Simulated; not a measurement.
# Band gap of MgBrF (1T monolayer (Janus)) from density functionals to GW, part 2 of 2

Aim: the gap of MgBrF (1T monolayer (Janus)) at several levels of theory on one structure, with the time that each takes.

Density functionals, hybrids and G0W0, plane waves, PAW. Known limits of the many-body steps: finite bands, screening cutoff and k mesh; no spin-orbit coupling in G0W0; screening cutoff under 40 eV in some runs; crude mesh.

So far. Step 5 (PBE0 on the 6×6×1 mesh): Over mesh and listed points the gap is 4.479 eV, direct, at k = Γ. PBE0 against HSE06: 4.479 − 3.766 = +0.713 eV, with the same mesh, files and cutoff, and both edges at the same k points. Step 6 (G0W0@LDA, 6×6×1 mesh, 375 empty bands, screening to 70 …): Over 5 of 7 irreducible mesh points the G0W0 gap is 5.604 eV, direct, at k = Γ. The LDA gap of this run on the mesh is 2.515 eV.

In doubt: masses and optical values from hybrid runs of this build are listed as unsure, which bears on the screening that GW takes from such a start.

## 7. G0W0@HSE06, 6×6×1 mesh, 174 empty bands, screening to 42 eV

This step: G0W0 on HSE06, plane waves, PAW.

Contents of input.yaml:

```yaml
crystal:
  lattice:
    - [3.4137877791, 0.0, 0.0]
    - [-1.7068938896, 2.9564269398, 0.0]
    - [0.0, 0.0, 28.0]
  atoms:
    - { symbol: Mg, position: [0.0, 0.0, 0.5146408325] }
    - { symbol: F, position: [0.3333333333, 0.6666666667, 0.5432973803] }
    - { symbol: Br, position: [0.6666666667, 0.3333333333, 0.4567026197] }
  periodic: [true, true, false]
kpoints:
  mp_grid: { grid: [6, 6, 1] }
hamiltonian:
  xc: hse06
scf:
  occupations: { method: fixed }
gw:
  n_empty_bands: 174
  ecut_chi: 42.0
  qp_bands: [v2, c2]
  qp_kpoints: band_edges
  screening: { model: contour_deformation }
```

On the command line:

```
> dft run input.yaml --threads 4 --pin off --max-ram 13824MiB --backend cpu --events-out ev --progress --plain --runs-dir out
```

Numbers of over 12 decimals in the logs are rounded to 6 here.

The log of the run:

```text
[...]
Crystal: 3 atoms, lattice volume = 282.593 Å³
Basis set: ecut = 420 eV, 5517 PW (Γ)
Bands: 16, of which v1, the nominal top of the filled ones, is band 12 counted from 1 (11 counted from 0)
Symmetry: 6 space group operations
[...]
k-points: 7 of 36 (time reversal used)
[...]
SCF iter   1: F=—  HF=-5519.347095 eV  |F-HF|=—  |Δ(HF+E_count)|=         —  Δρ=1.19e-3  dr2=1.79e-2  ethr=1.77e-3  ⟨swp⟩=14.0  Hψ=716  notcnv=0
[...]
1    13     -1.8435    -4.0834    -1.7551    -7.0539  0.9173    -0.6211    -0.6281  root
     1    14     -0.2660    -0.7242    -0.4689    -1.4024  0.9742    -0.0567    -0.0567  root
[...]
5    11     -8.3600   -20.1127     1.9516   -16.9581  0.8546    -9.5740    -9.5630  root
     5    12     -8.1427   -19.7778     2.0124   -16.6500  0.8493    -9.2683    -9.2582  root
     5    13      0.7822    -5.0729    -2.0931    -8.6189  0.9025     2.2478     2.2351  root
     5    14      1.8236    -4.4393    -2.0826    -7.8241  0.9013     3.1356     3.1258  root
[key lines of the parts left out:]
Free energy (F): -5521.496071 eV
Fermi energy:    -6.216021 eV
```

The job ended after 2.8 min (4 threads of Arm Neoverse V1, shared host; peak memory 3.1 GiB; 10 min of CPU time).

Numbers from this step:

```yaml
bands_summed: 186
plane_waves_in_the_screening_matrix: 167
g0w0_gap_over_the_corrected_points: 5.883 eV
k_of_the_valence_top: 0, 0, 0
k_of_the_conduction_bottom: 0, 0, 0
starting_gap_on_the_mesh: 3.766 eV
z_at_the_valence_top: 0.8611
z_at_the_conduction_bottom: 0.9168
least_direct_g0w0_gap_over_the_corrected_points: 5.883 eV
```

Over 5 of 7 irreducible mesh points the G0W0 gap is 5.883 eV, direct, at k = Γ. The HSE06 gap of this run on the mesh is 3.766 eV. The two states that bound the G0W0 gap lie that far apart at the start, so the correction of the gap is 5.883 − 3.766 = +2.117 eV. G0W0@HSE06 against G0W0@LDA with 186 bands (a further run, in the table below): 5.883 − 5.418 = +0.465 eV, with the same mesh, files and cutoffs, and both edges at the same k points.

## 8. The ladder

Each gap is the least one over the points named; times are wall times on shared hosts, not benchmarks. A G0W0 time includes the run's own self-consistent start. Runs with listed points see these and the mesh alone, so an edge that moves elsewhere is missed. Rows marked * are further runs, not shown as steps, whose inputs differ from the G0W0 step on the same start in the columns given; solver thresholds can differ too.

| level | mesh | files, cutoff | bands summed, screening | points | gap (eV) | valence top | conduction bottom | least direct gap (eV) | time |
| --- | --- | --- | --- | --- | --- | --- | --- | --- | --- |
| LDA | 6×6×1 | soft_2 PAW, 420 eV | - | mesh and path | 2.515 | Γ | Γ | 2.515 | 3 s |
| LDA+SOC | 9×9×1 | soft_2 PAW, 420 eV | - | mesh and path | 2.322 | Γ | Γ | 2.322 | 21 s |
| HSE06 | 6×6×1 | soft_2 PAW, 420 eV | - | mesh and listed points | 3.766 | Γ | Γ | 3.766 | 50 s |
| PBE0 | 6×6×1 | soft_2 PAW, 420 eV | - | mesh and listed points | 4.479 | Γ | Γ | 4.479 | 54 s |
| G0W0@LDA* | 6×6×1 | soft_2 PAW, 420 eV | 73, 21 eV | 5 of 7 irreducible mesh points | 5.380 | Γ | Γ | 5.380 | 11 s |
| G0W0@LDA* | 6×6×1 | soft_2 PAW, 420 eV | 186, 42 eV | 5 of 7 irreducible mesh points | 5.418 | Γ | Γ | 5.418 | 33 s |
| G0W0@LDA | 6×6×1 | soft_2 PAW, 420 eV | 387, 70 eV | 5 of 7 irreducible mesh points | 5.604 | Γ | Γ | 5.604 | 2.2 min |
| G0W0@LDA* | 6×6×1 | soft_2 PAW, 420 eV | 702, 105 eV | 5 of 7 irreducible mesh points | 5.814 | Γ | Γ | 5.814 | 8.6 min |
| G0W0@LDA* | 9×9×1 | soft_2 PAW, 420 eV | 186, 42 eV | 9 of 12 irreducible mesh points | 5.432 | Γ | Γ | 5.432 | 1.8 min |
| G0W0@LDA* | 3×3×1 | soft_2 PAW, 420 eV | 186, 42 eV | 2 of 3 irreducible mesh points | 5.057 | Γ | Γ | 5.057 | 9.4 s |
| G0W0@HSE06 | 6×6×1 | soft_2 PAW, 420 eV | 186, 42 eV | 5 of 7 irreducible mesh points | 5.883 | Γ | Γ | 5.883 | 2.8 min |

## 9. Outcome

| Item | Value |
| --- | --- |
| LDA, over mesh and path | 2.515 eV |
| LDA+SOC, over mesh and path | 2.322 eV |
| HSE06, over mesh and listed points | 3.766 eV |
| PBE0, over mesh and listed points | 4.479 eV |
| G0W0@LDA (387 bands, 6×6×1), over 5 of 7 irreducible mesh points | 5.604 eV |
| G0W0@HSE06, over 5 of 7 irreducible mesh points | 5.883 eV |
| known limits | finite bands, screening cutoff and k mesh; no spin-orbit coupling in G0W0; screening cutoff under 40 eV in some runs; crude mesh |

The rows run from 2.322 eV (LDA+SOC) to 5.883 eV (G0W0@HSE06). They differ in mesh, bands and screening cutoff of G0W0 and the points over which the gap was sought as well as in level, so only pairs that share these are like for like. HSE06 against LDA: 3.766 − 2.515 = +1.251 eV, with the same mesh, files and cutoff, and both edges at the same k points. PBE0 against HSE06: 4.479 − 3.766 = +0.713 eV, with the same mesh, files and cutoff, and both edges at the same k points. G0W0@HSE06 against G0W0@LDA with 186 bands: 5.883 − 5.418 = +0.465 eV, with the same mesh, files and cutoffs, and both edges at the same k points. G0W0@LDA (387 bands, 6×6×1) moves the gap of its own start on the mesh by 5.604 − 2.515 = +3.089 eV, between the same two levels. Both edges that LDA shows over mesh and path lie at k points where levels were corrected. Levels at other points were not corrected, so a lower G0W0 gap elsewhere in the zone is not ruled out. G0W0@HSE06 moves the gap of its own start on the mesh by 5.883 − 3.766 = +2.117 eV, between the same two levels. Both edges that HSE06 shows over mesh and listed points lie at k points where levels were corrected. Levels at other points were not corrected, so a lower G0W0 gap elsewhere in the zone is not ruled out. What spin-orbit coupling does to the G0W0 levels was not computed, so no sum with the G0W0 gap is formed. For G0W0@LDA: from 73 bands and 21 eV to 702 bands and 105 eV the gap moves by 5.814 − 5.380 = +0.434 eV (rung by rung 5.380, 5.418, 5.604, 5.814 eV); bands and screening cutoff rise together, so their parts are not told apart. A line in one over the bands through the two highest rungs gives 5.814 + (5.814 − 5.604) × 387 / (702 − 387) = 6.072 eV, and through the pair below 5.604 + (5.604 − 5.418) × 186 / (387 − 186) = 5.776 eV. The two differ by 0.296 eV, not under the 0.030 eV asked, so the law does not hold well over these rungs and the limit is not known. The other G0W0 rows are shown at one basis each (186 bands), so their distance from the limit is not known here. With the 9×9×1 mesh in place of the 6×6×1 mesh and all else as in the G0W0@LDA row with 186 bands, the gap differs by 5.432 − 5.418 = +0.014 eV, and that of the start by 2.517 − 2.515 = +0.002 eV. With the 3×3×1 mesh in place of the 6×6×1 mesh and all else as in the G0W0@LDA row with 186 bands, the gap differs by 5.057 − 5.418 = −0.361 eV, and that of the start by 2.468 − 2.515 = −0.047 eV. The G0W0 runs are scalar-relativistic. G0W0 is shown with one set of atomic data (soft_2 PAW), so the error from the files is not known here. A screening cutoff under 40 eV is crude: G0W0@LDA with 73 bands at 21 eV. The 3×3×1 mesh is crude for this cell: the images of its supercell lie only 10 Å apart.

[Paths, hosts, dates, memory and timing lines, banners, echoed tables and standing remarks are left out of the program output.]

[Logs are printed without paths, hosts, clocks, repeated set-up lines and the standing remarks that a program may print on its own settings, such as how far it seeks lower states.]

[Runs of the session that timed out or met a known fault of the program may be left out.]

[Cells called generated may have been cut or substituted from an entry of the Crystallography Open Database or the Materials Project.]

[Hosts, paths, dates, database ids (printed as entryN), source tags and the programs' standing remarks are cut or masked in the printed files.]
